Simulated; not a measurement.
## ZrSi2P4 monolayer in a perpendicular field

Wanted: the out-of-plane response of the ZrSi2P4 monolayer. A positive field points along +c.

Program: an electronic-structure code. Level of theory: plane-wave DFT, PBE-D3(BJ), built-in PAW. Results are calculated unless marked as measured.

## Step 1: The structure

The cell holds 7 atoms: 4 P, 2 Si and 1 Zr. Cell: a = 3.480 Å, b = 3.480 Å, c = 48.788 Å, α = 90.0°, β = 90.0°, γ = 120.0°. Vacuum lies along c.

## Step 2: Relaxation

The starting cell is a guess, so the in-plane lattice and the atoms are relaxed first, with the slab cut off from its images along the normal.

Contents of input.yaml:

```yaml
crystal:
  lattice:
    - [3.48, 0.0, 0.0]
    - [-1.74, 3.0137684052, 0.0]
    - [0.0, 0.0, 48.7875290589]
  atoms:
    - { symbol: P, position: [0.0, 0.0, 0.4089159747] }
    - { symbol: Si, position: [0.3333333333, 0.6666666667, 0.4221250417] }
    - { symbol: P, position: [0.3333333333, 0.6666666667, 0.465373799] }
    - { symbol: Zr, position: [0.0, 0.0, 0.5] }
    - { symbol: P, position: [0.3333333333, 0.6666666667, 0.534626201] }
    - { symbol: Si, position: [0.3333333333, 0.6666666667, 0.5778749583] }
    - { symbol: P, position: [0.0, 0.0, 0.5910840253] }
  periodic: [true, true, false]
kpoints:
  mp_grid: { grid: [12, 12, 1] }
hamiltonian:
  xc: pbe
  dispersion: d3bj
scf:
  occupations: { method: fermi_dirac, width: 0.05 }
  convergence: { dr2_threshold: 1.0e-09 }
relax:
  f_tol: 0.004
  max_steps: 90
  cell: {}
output:
  write_potential: true
  write_density: true
  volumetric_format: npy
```

Launch:

```
$ dft run input.yaml --threads 2 --pin off --max-ram 3072MiB --backend cpu --events-out ev --progress --plain --runs-dir out
```

Numbers of over 12 decimals in the logs are rounded to 6 here.

The program printed:

```text
Warning: relax.cell: scf.convergence.dr2_threshold = 1e-9 eV is looser than the 1.96222022977e-10 eV advised for a relaxation that steers and ends on the stress (1e-10 eV for each atom of the cell: 7, times the square of relax.cell.stress_2d_tol = 0.05 N/m over 18.9 Å (the atoms' height at the walk's start and 5 Å past either face), 2.647e-2 GPa, over a crystal's default 0.05). What an SCF threshold leaves in a stress goes as its square root, and in the free energy as the threshold itself, and one threshold admits the most on a small cell: [figures from the program's tests cut] Set scf.convergence.dr2_threshold to 1.96222022977e-10 eV or tighter. [rest of the remark cut]
Engine: dft, aarch64-unknown-linux-gnu
Pseudopotentials: kind: paw
Pseudopotential: P, paw, valence charge 5, recommended cutoff 420 eV (normal), P.paw
Pseudopotential: Si, paw, valence charge 4, recommended cutoff 420 eV (normal), Si.paw
Pseudopotential: Zr, paw, valence charge 12, recommended cutoff 420 eV (normal), Zr.paw
Functional definition: PBE
  parameter kappa = 0.804
  parameter beta = 0.066725
  exchange = pbe_x(kappa = kappa, mu = beta*pi^2/3)
  correlation = pbe_c(beta = beta)
Crystal: 7 atoms, lattice volume = 511.679 Å³
Basis set: ecut = 420 eV, 9937 PW (Γ), exchange–correlation on 48×48×720 points (8 copies of the dense FFT grid, shifted against one another)
Bands: 27, of which v1, the nominal top of the filled ones, is band 20 counted from 1 (19 counted from 0)
Symmetry: 12 space group operations
Space group: P-6m2 (ITA 187), of the structure as read, at distance tolerance 8.0e-5 Å
k-points: 19 of 144 (time reversal used)
Non-local potential: P, projectors of the file, l = 0: 2, l = 1: 2, l = 2: 2
Non-local potential: Si, projectors of the file, l = 0: 2, l = 1: 2, l = 2: 2
Non-local potential: Zr, projectors of the file, l = 0: 3, l = 1: 2, l = 2: 2, l = 3: 2
PAW form: soft (Blöchl's): semilocal exchange-correlation on the pseudo side does not see the compensation charge
PAW one-centre angular grid: P, 110 points (default); XC on 64 Gauss nodes
PAW one-centre angular grid: Si, 110 points (default); XC on 64 Gauss nodes
PAW one-centre angular grid: Zr, 590 points (default); XC on 64 Gauss nodes
Initial density: superposition of atomic densities (neutral atoms: chi_scale 0, normalization atom), corrected by the library's trained network
Initial wavefunctions: pseudopotential atomic-orbital guess
Functional: x = pbe(κ = 0.804, μ = 0.219515), c = pbe(β = 0.066725)
SCF iter   1: F=—  HF=-8481.322027 eV  |F-HF|=—  |Δ(HF+E_count)|=         —  Δρ=3.58e-3  dr2=7.15e-1  ethr=1.77e-3  ⟨swp⟩=14.7  Hψ=4688  notcnv=0  defer=7
preconditioner: auto → LDOS  [metal: Δε(μ)=0.063 eV  Ē_g=8.145 eV  σ=0.050 eV  W_gap=0.31  n_scr=26 (ndim 8)  ℏωp=9.3 eV  f_vac=0.728  D(μ)=2.16/eV (n_scr^D=12)  β→1.0]
SCF iter   2: F=—  HF=-8481.315208 eV  |F-HF|=—  |Δ(HF+E_count)|=   6.82e-3  Δρ=3.39e-3  dr2=9.09e-1  ethr=1.77e-3  ⟨swp⟩=3.9  Hψ=1009  notcnv=0  defer=22
SCF iter   3: F=—  HF=-8481.254371 eV  |F-HF|=—  |Δ(HF+E_count)|=   6.08e-2  Δρ=6.16e-4  dr2=5.13e-3  ethr=1.77e-3  ⟨swp⟩=2.8  Hψ=754  notcnv=0  defer=22
SCF iter   4: F=—  HF=-8481.256325 eV  |F-HF|=—  |Δ(HF+E_count)|=   1.95e-3  Δρ=3.05e-4  dr2=1.98e-3  ethr=1.28e-5  ⟨swp⟩=3.9  Hψ=1469  notcnv=0  defer=19
SCF iter   5: F=—  HF=-8481.256099 eV  |F-HF|=—  |Δ(HF+E_count)|=   2.25e-4  Δρ=7.93e-5  dr2=8.43e-5  ethr=4.95e-6  ⟨swp⟩=3.0  Hψ=871  notcnv=0  defer=19
SCF iter   6: F=—  HF=-8481.256108 eV  |F-HF|=—  |Δ(HF+E_count)|=   8.66e-6  Δρ=4.77e-5  dr2=5.70e-5  ethr=2.11e-7  ⟨swp⟩=3.5  Hψ=1207  notcnv=0  defer=19
SCF iter   7: F=—  HF=-8481.256100 eV  |F-HF|=—  |Δ(HF+E_count)|=   8.34e-6  Δρ=1.97e-5  dr2=1.69e-5  ethr=1.43e-7  ⟨swp⟩=2.2  Hψ=680  notcnv=0  defer=19
SCF iter   8: F=—  HF=-8481.256099 eV  |F-HF|=—  |Δ(HF+E_count)|=   3.34e-7  Δρ=7.11e-6  dr2=1.79e-6  ethr=4.23e-8  ⟨swp⟩=2.9  Hψ=870  notcnv=0  defer=19
SCF iter   9: F=—  HF=-8481.256127 eV  |F-HF|=—  |Δ(HF+E_count)|=   2.73e-5  Δρ=3.54e-6  dr2=1.40e-7  ethr=4.48e-9  ⟨swp⟩=2.4  Hψ=868  notcnv=0  defer=19
SCF iter  10: F=—  HF=-8481.256127 eV  |F-HF|=—  |Δ(HF+E_count)|=   6.96e-9  Δρ=6.25e-7  dr2=3.14e-9  ethr=3.50e-10  ⟨swp⟩=3.4  Hψ=1163  notcnv=0  defer=19
SCF iter  11: F=-8481.256127 eV  HF=-8481.256127 eV  |F-HF|=1.84e-9  |Δ(HF+E_count)|=   3.18e-9  Δρ=1.72e-7  dr2=9.15e-10  ethr=2.50e-12  ⟨swp⟩=13.6  Hψ=4937  notcnv=0
SCF 1 converged in 11 iterations: F = -8481.256127 eV  dr2 = 9.15e-10
  greatest PAW one-centre occupation: 0.996 electrons in one spin orbital (limit 2), on the Zr atom at site 3 (counted from 0), in its partial waves of l = 0
relax step   1: F+E_penalty+E_count = -8481.25612652 eV  Δ(F+E_penalty+E_count) = +0.000e0 eV  max|allowed force component| = 3.531e0 eV/Å  Δτ_max = 0.0000 Å  P = +16.250 N/m  Ω = 511.679 Å³  fix = [c, alpha, beta]  reactions: c +0.000 N/m  (11 SCF iters, accepted)
Crystal: 7 atoms, lattice volume = 518.650 Å³
Basis set: ecut = 420 eV, 10069 PW (Γ), exchange–correlation on 48×48×720 points (8 copies of the dense FFT grid, shifted against one another)
Initial density: handed on by an earlier stage of this run
Initial wavefunctions: those handed on with the density
iter 1 solved again at ethr=1.31e-3 eV; its pass at ethr=3.10e-3 eV (dr2=5.23e-1 eV) is discarded
SCF iter   1: F=—  HF=-8482.907995 eV  |F-HF|=—  |Δ(HF+E_count)|=         —  Δρ=6.41e-3  dr2=5.00e-1  ethr=1.31e-3  ⟨swp⟩=1.8  Hψ=4975  notcnv=0
preconditioner: auto → LDOS  [insulator: Δε(μ)=0.133 eV  Ē_g=8.014 eV  σ=0.050 eV  W_gap=0.55  n_scr=26 (ndim 8)  ℏωp=9.2 eV  f_vac=0.722  D(μ)=1.41/eV (n_scr^D=10)  ε∞_Penn≈2.3  β→1.0]
SCF iter   2: F=—  HF=-8483.025525 eV  |F-HF|=—  |Δ(HF+E_count)|=   1.18e-1  Δρ=5.85e-3  dr2=1.08e0  ethr=1.25e-3  ⟨swp⟩=5.6  Hψ=1560  notcnv=0
SCF iter   3: F=—  HF=-8482.813836 eV  |F-HF|=—  |Δ(HF+E_count)|=   2.12e-1  Δρ=1.11e-3  dr2=2.01e-2  ethr=1.25e-3  ⟨swp⟩=3.9  Hψ=1204  notcnv=0  defer=19
SCF iter   4: F=—  HF=-8482.810865 eV  |F-HF|=—  |Δ(HF+E_count)|=   2.97e-3  Δρ=3.83e-4  dr2=3.38e-3  ethr=5.02e-5  ⟨swp⟩=3.4  Hψ=1193  notcnv=0  defer=20
SCF iter   5: F=—  HF=-8482.810628 eV  |F-HF|=—  |Δ(HF+E_count)|=   2.37e-4  Δρ=1.04e-4  dr2=8.04e-5  ethr=8.45e-6  ⟨swp⟩=2.9  Hψ=840  notcnv=0  defer=20
SCF iter   6: F=—  HF=-8482.810713 eV  |F-HF|=—  |Δ(HF+E_count)|=   8.50e-5  Δρ=3.59e-5  dr2=6.42e-6  ethr=2.01e-7  ⟨swp⟩=3.3  Hψ=1163  notcnv=0  defer=20
SCF iter   7: F=—  HF=-8482.810720 eV  |F-HF|=—  |Δ(HF+E_count)|=   7.48e-6  Δρ=9.74e-6  dr2=5.20e-7  ethr=1.60e-8  ⟨swp⟩=3.2  Hψ=1090  notcnv=0  defer=20
[...]
preconditioner: auto → LDOS  [metal: Δε(μ)=0.037 eV  Ē_g=7.819 eV  σ=0.050 eV  W_gap=0.18  n_scr=26 (ndim 8)  ℏωp=9.1 eV  f_vac=0.714  D(μ)=1.70/eV (n_scr^D=10)  β→1.0]
SCF iter   2: F=—  HF=-8483.103854 eV  |F-HF|=—  |Δ(HF+E_count)|=   2.37e-2  Δρ=2.63e-3  dr2=4.34e-1  ethr=7.46e-4  ⟨swp⟩=5.1  Hψ=1224  notcnv=0  defer=5
SCF iter   3: F=—  HF=-8483.055811 eV  |F-HF|=—  |Δ(HF+E_count)|=   4.80e-2  Δρ=1.27e-3  dr2=5.57e-2  ethr=7.46e-4  ⟨swp⟩=4.3  Hψ=1185  notcnv=0  defer=28
SCF iter   4: F=—  HF=-8483.047352 eV  |F-HF|=—  |Δ(HF+E_count)|=   8.46e-3  Δρ=2.88e-4  dr2=1.66e-3  ethr=1.39e-4  ⟨swp⟩=3.1  Hψ=964  notcnv=0  defer=29
SCF iter   5: F=—  HF=-8483.047311 eV  |F-HF|=—  |Δ(HF+E_count)|=   4.13e-5  Δρ=7.59e-5  dr2=3.59e-5  ethr=4.16e-6  ⟨swp⟩=3.3  Hψ=936  notcnv=0  defer=29
SCF iter   6: F=—  HF=-8483.047320 eV  |F-HF|=—  |Δ(HF+E_count)|=   8.54e-6  Δρ=2.20e-5  dr2=2.49e-6  ethr=8.98e-8  ⟨swp⟩=3.3  Hψ=1112  notcnv=0  defer=29
SCF iter   7: F=—  HF=-8483.047345 eV  |F-HF|=—  |Δ(HF+E_count)|=   2.57e-5  Δρ=7.29e-6  dr2=3.58e-7  ethr=6.22e-9  ⟨swp⟩=3.2  Hψ=1121  notcnv=0  defer=29
SCF iter   8: F=—  HF=-8483.047346 eV  |F-HF|=—  |Δ(HF+E_count)|=   2.96e-7  Δρ=1.70e-6  dr2=1.88e-8  ethr=8.94e-10  ⟨swp⟩=3.4  Hψ=1097  notcnv=0  defer=29
SCF iter   9: F=-8483.047346 eV  HF=-8483.047346 eV  |F-HF|=7.67e-9  |Δ(HF+E_count)|=   1.66e-8  Δρ=4.13e-7  dr2=6.78e-10  ethr=2.50e-12  ⟨swp⟩=11.3  Hψ=5100  notcnv=0
SCF 3 converged in 9 iterations: F = -8483.047346 eV  dr2 = 6.78e-10
relax step   3: F+E_penalty+E_count = -8483.04734560 eV  Δ(F+E_penalty+E_count) = -2.366e-1 eV  max|allowed force component| = 2.528e-1 eV/Å  Δτ_max = 0.1942 Å  P = +1.587 N/m  Ω = 527.664 Å³  energy of the carried Pulay correction = -6.108e-4 eV  fix = [c, alpha, beta]  reactions: c +0.000 N/m  (9 SCF iters, accepted)
[...]
relax step   4: F+E_penalty+E_count = -8483.06795175 eV  Δ(F+E_penalty+E_count) = -2.061e-2 eV  max|allowed force component| = 1.333e-1 eV/Å  Δτ_max = 0.0531 Å  P = +0.042 N/m  Ω = 539.499 Å³  energy of the carried Pulay correction = -1.051e-3 eV  fix = [c, alpha, beta]  reactions: c +0.000 N/m  (9 SCF iters, accepted)
[...]
relax step   5: F+E_penalty+E_count = -8483.06935092 eV  Δ(F+E_penalty+E_count) = -1.399e-3 eV  max|allowed force component| = 1.336e-2 eV/Å  Δτ_max = 0.0111 Å  P = +0.034 N/m  Ω = 540.672 Å³  energy of the carried Pulay correction = -1.094e-3 eV  fix = [c, alpha, beta]  reactions: c +0.000 N/m  (8 SCF iters, accepted)
[...]
relax step   6: F+E_penalty+E_count = -8483.06938047 eV  Δ(F+E_penalty+E_count) = -2.955e-5 eV  max|allowed force component| = 1.097e-3 eV/Å  Δτ_max = 0.0023 Å  P = -0.010 N/m  Ω = 540.767 Å³  energy of the carried Pulay correction = -1.098e-3 eV  fix = [c, alpha, beta]  reactions: c -0.000 N/m  (7 SCF iters, accepted)
Initial wavefunctions: pseudopotential atomic-orbital guess (no wavefunctions were taken with the density)
iter 1 solved again at ethr=2.43e-7 eV; its pass at ethr=3.10e-3 eV (dr2=9.72e-5 eV) is discarded
SCF iter   1: F=—  HF=-8483.070913 eV  |F-HF|=—  |Δ(HF+E_count)|=         —  Δρ=2.93e-5  dr2=4.56e-7  ethr=2.43e-7  ⟨swp⟩=5.7  Hψ=6854  notcnv=0
SCF iter   2: F=—  HF=-8483.070969 eV  |F-HF|=—  |Δ(HF+E_count)|=   5.60e-5  Δρ=2.23e-6  dr2=3.44e-8  ethr=1.14e-9  ⟨swp⟩=3.8  Hψ=1377  notcnv=0
SCF iter   3: F=—  HF=-8483.070969 eV  |F-HF|=—  |Δ(HF+E_count)|=   1.05e-8  Δρ=1.17e-6  dr2=6.16e-8  ethr=8.61e-11  ⟨swp⟩=3.2  Hψ=1062  notcnv=0
SCF iter   4: F=—  HF=-8483.070969 eV  |F-HF|=—  |Δ(HF+E_count)|=   1.99e-9  Δρ=4.56e-7  dr2=6.67e-9  ethr=8.61e-11  ⟨swp⟩=2.7  Hψ=835  notcnv=0
SCF iter   5: F=-8483.070969 eV  HF=-8483.070969 eV  |F-HF|=6.89e-10  |Δ(HF+E_count)|=  2.56e-10  Δρ=7.95e-8  dr2=1.48e-10  ethr=2.50e-12  ⟨swp⟩=13.6  Hψ=5162  notcnv=0
SCF 7 converged in 5 iterations: F = -8483.070969 eV  dr2 = 1.48e-10
relax step   7: F+E_penalty+E_count = -8483.07096891 eV  Δ(F+E_penalty+E_count) = -1.588e-3 eV  max|allowed force component| = 1.320e-3 eV/Å  Δτ_max = 0.0000 Å  P = +0.021 N/m  Ω = 540.767 Å³  fix = [c, alpha, beta]  reactions: c +0.000 N/m  stress off target by 2.12e-2 N/m on what of the cell is left free  SCF on the basis re-selected at this cell (its energy is not comparable with the rows above)  (5 SCF iters)
basis re-selected at this cell: Δ(F+E_penalty+E_count) = -1.588e-3 eV, ΔP = +0.031 N/m vs the last step (what re-selecting the basis moved, of the pressure what is left beyond the Pulay correction that the steps carried, after the strain that the cell walked since its last selection, with what the two solves' SCF thresholds leave and, on support functions, any second-order correction that the steps lacked; it is no m [...]
SCF converged after 5 iterations
Free energy (F): -8483.070969 eV
Harris-Foulkes:  -8483.070969 eV  (|F-HF|=6.89e-10)
Internal energy: -8483.058760 eV  (E = F + TS)
E sigma→0 (E₀):  -8483.064864 eV
Entropy (-TS):   -0.012209 eV (-1.744 meV/atom)
Fermi energy:    -5.542728 eV
--- Per-component energies (eV) ---
  E_band       = -636.232142
  E_kinetic    = 699.220192
  E_local      = -114261.173153  (includes V_loc(G=0)·N_el)
  E_nonlocal   = 266.198284
  E_hartree    = 56652.210468
  E_xc         = -519.727176
  E_vxc        = -529.636624  (∫ρ·V_xc dr)
  E_paw        = -6256.854503  (= ΣΔE_a)
  E_vpaw       = -115.263867  (= ΣTr[D̂ρ^β])
  E_aug_tail   = 0.000050  (compensation charges beyond the density's cutoff)
  E_ewald      = 54939.373912
  E_disp       = -2.306833  (pairwise vdW)
  E_smearing   = -0.012209  (= −TS)
  E_closure    = -0.000000  (closes the sum)
  Σ components = -8483.070969   (vs F -8483.070969, Δ=0.00e0)
--- Forces (eV/Å), atoms counted from 1 ---
  atom   1  P      0.00000000    -0.00000000     0.00131961
  atom   2  Si     0.00000000     0.00000000    -0.00108728
  atom   3  P     -0.00000000    -0.00000000     0.00072750
  atom   4  Zr     0.00000000    -0.00000000     0.00000000
  atom   5  P     -0.00000000    -0.00000000    -0.00072750
  atom   6  Si    -0.00000000     0.00000000     0.00108728
  atom   7  P      0.00000000    -0.00000000    -0.00131961
  max |Σ_I F_I| component: 5.09e-16 eV/Å
--- 2D stress c σ (N/m, compression-positive) ---
        0.021164       0.000000       0.000000
        0.000000       0.021164       0.000000
        0.000000       0.000000       0.000000
  P = ½ c Tr σ = 0.0212 N/m
--- Band table (eV; the first three rows and the last of 19) ---
  k-point 0: bands = [... 16 lower, -6.5225, -6.4497, -5.5063, -5.5063, -4.8394, -2.9741, -2.8381, -2.6382, ... 3 higher]
  k-point 1: bands = [... 16 lower, -6.5279, -6.4882, -5.6833, -5.6417, -4.7903, -2.8834, -2.8543, -2.4836, ... 3 higher]
  k-point 2: bands = [... 16 lower, -6.6410, -6.3629, -6.1489, -5.9651, -4.8958, -3.2535, -3.1661, -2.2980, ... 3 higher]
  k-point 18: bands = [... 16 lower, -8.0328, -7.9032, -6.6961, -5.9567, -4.2395, -3.2896, -3.2822, -2.6600, ... 3 higher]
  the weakly bound empty levels are not read free of the cell's end (no_gap_told)
--- Relaxed structure (6 steps of the walk, 6 accepted, 1 SCFs on fresh bases) ---
  F+E_penalty+E_count = -8483.07096891 eV   max|allowed force component| = 1.320e-3 eV/Å   (the final SCF, on the basis selected at the relaxed cell)
  cell:  # Å, volume = 540.7667 Å³
    - [3.577546, 0, 0.0]
    - [-1.788773, 3.098246, 0.0]
    - [0.0, 0.0, 48.7875290589]
  atoms:
    - { symbol: P, position: [1.0573552618554972e-17, -5.1357255561990634e-17, 0.402067] }
    - { symbol: Si, position: [0.333333, 0.666667, 0.422201] }
    - { symbol: P, position: [0.333333, 0.666667, 0.467876] }
    - { symbol: Zr, position: [1.0573552618555002e-17, -5.1357255561990634e-17, 0.5] }
    - { symbol: P, position: [0.333333, 0.666667, 0.532124] }
    - { symbol: Si, position: [0.333333, 0.666667, 0.577799] }
    - { symbol: P, position: [1.0573552618554972e-17, -5.1357255561990634e-17, 0.597933] }
```

The job ended after 1.9 min (2 threads of Arm Neoverse V1, shared host; peak memory 0.76 GiB).

Relaxation path:

| step | energy less that of the first step (eV) | largest force component (eV/Å) | volume (Å³) |
| --- | --- | --- | --- |
| 1 | 0.0000 | 3.5313 | 511.68 |
| 2 | -1.5546 | 1.2657 | 518.65 |
| 3 | -1.7912 | 0.2528 | 527.66 |
| 4 | -1.8118 | 0.1333 | 539.50 |
| 5 | -1.8132 | 0.0134 | 540.67 |
| 6 | -1.8133 | 0.0011 | 540.77 |
| 7* | -1.8148 | 0.0013 | 540.77 |

Relaxation steps marked * repeat the geometry before them on a plane-wave basis chosen anew for their cell, so energy and pressure can jump there.

Forces are held to the 12 operations that the run works with; a distortion that breaks them can't arise in this run.

| cell as run | before | after | change |
| --- | --- | --- | --- |
| a (Å) | 3.480 | 3.578 | +2.8 % |
| b (Å) | 3.480 | 3.578 | +2.8 % |

The atoms that moved most (Å, along periodic axes as changes of fractional coordinates times the final cell, across vacuum about the mean position):

| atom | dx | dy | dz | length |
| --- | --- | --- | --- | --- |
| P7 | 0.000 | 0.000 | 0.334 | 0.334 |
| P1 | 0.000 | 0.000 | -0.334 | 0.334 |
| P3 | 0.000 | 0.000 | 0.122 | 0.122 |
| P5 | 0.000 | 0.000 | -0.122 | 0.122 |

Numbers from this step:

```yaml
energy_at_zero_smearing: -8483.0649 eV
```

The lattice constant a goes from 3.480 to 3.578 Å.

[end of part 1 of 2]

[Logs are printed without paths, hosts, clocks, repeated set-up lines and the standing remarks that a program may print on its own settings, such as how far it seeks lower states.]

[Hosts, paths, dates, database ids (printed as entryN), source tags and the programs' standing remarks are cut or masked in the printed files.]

[Maps of the electrostatic potential energy from the program leave out the sawtooth potential of an applied field or a dipole correction, so their vacuum need not be flat; planar profiles and work functions include it.]
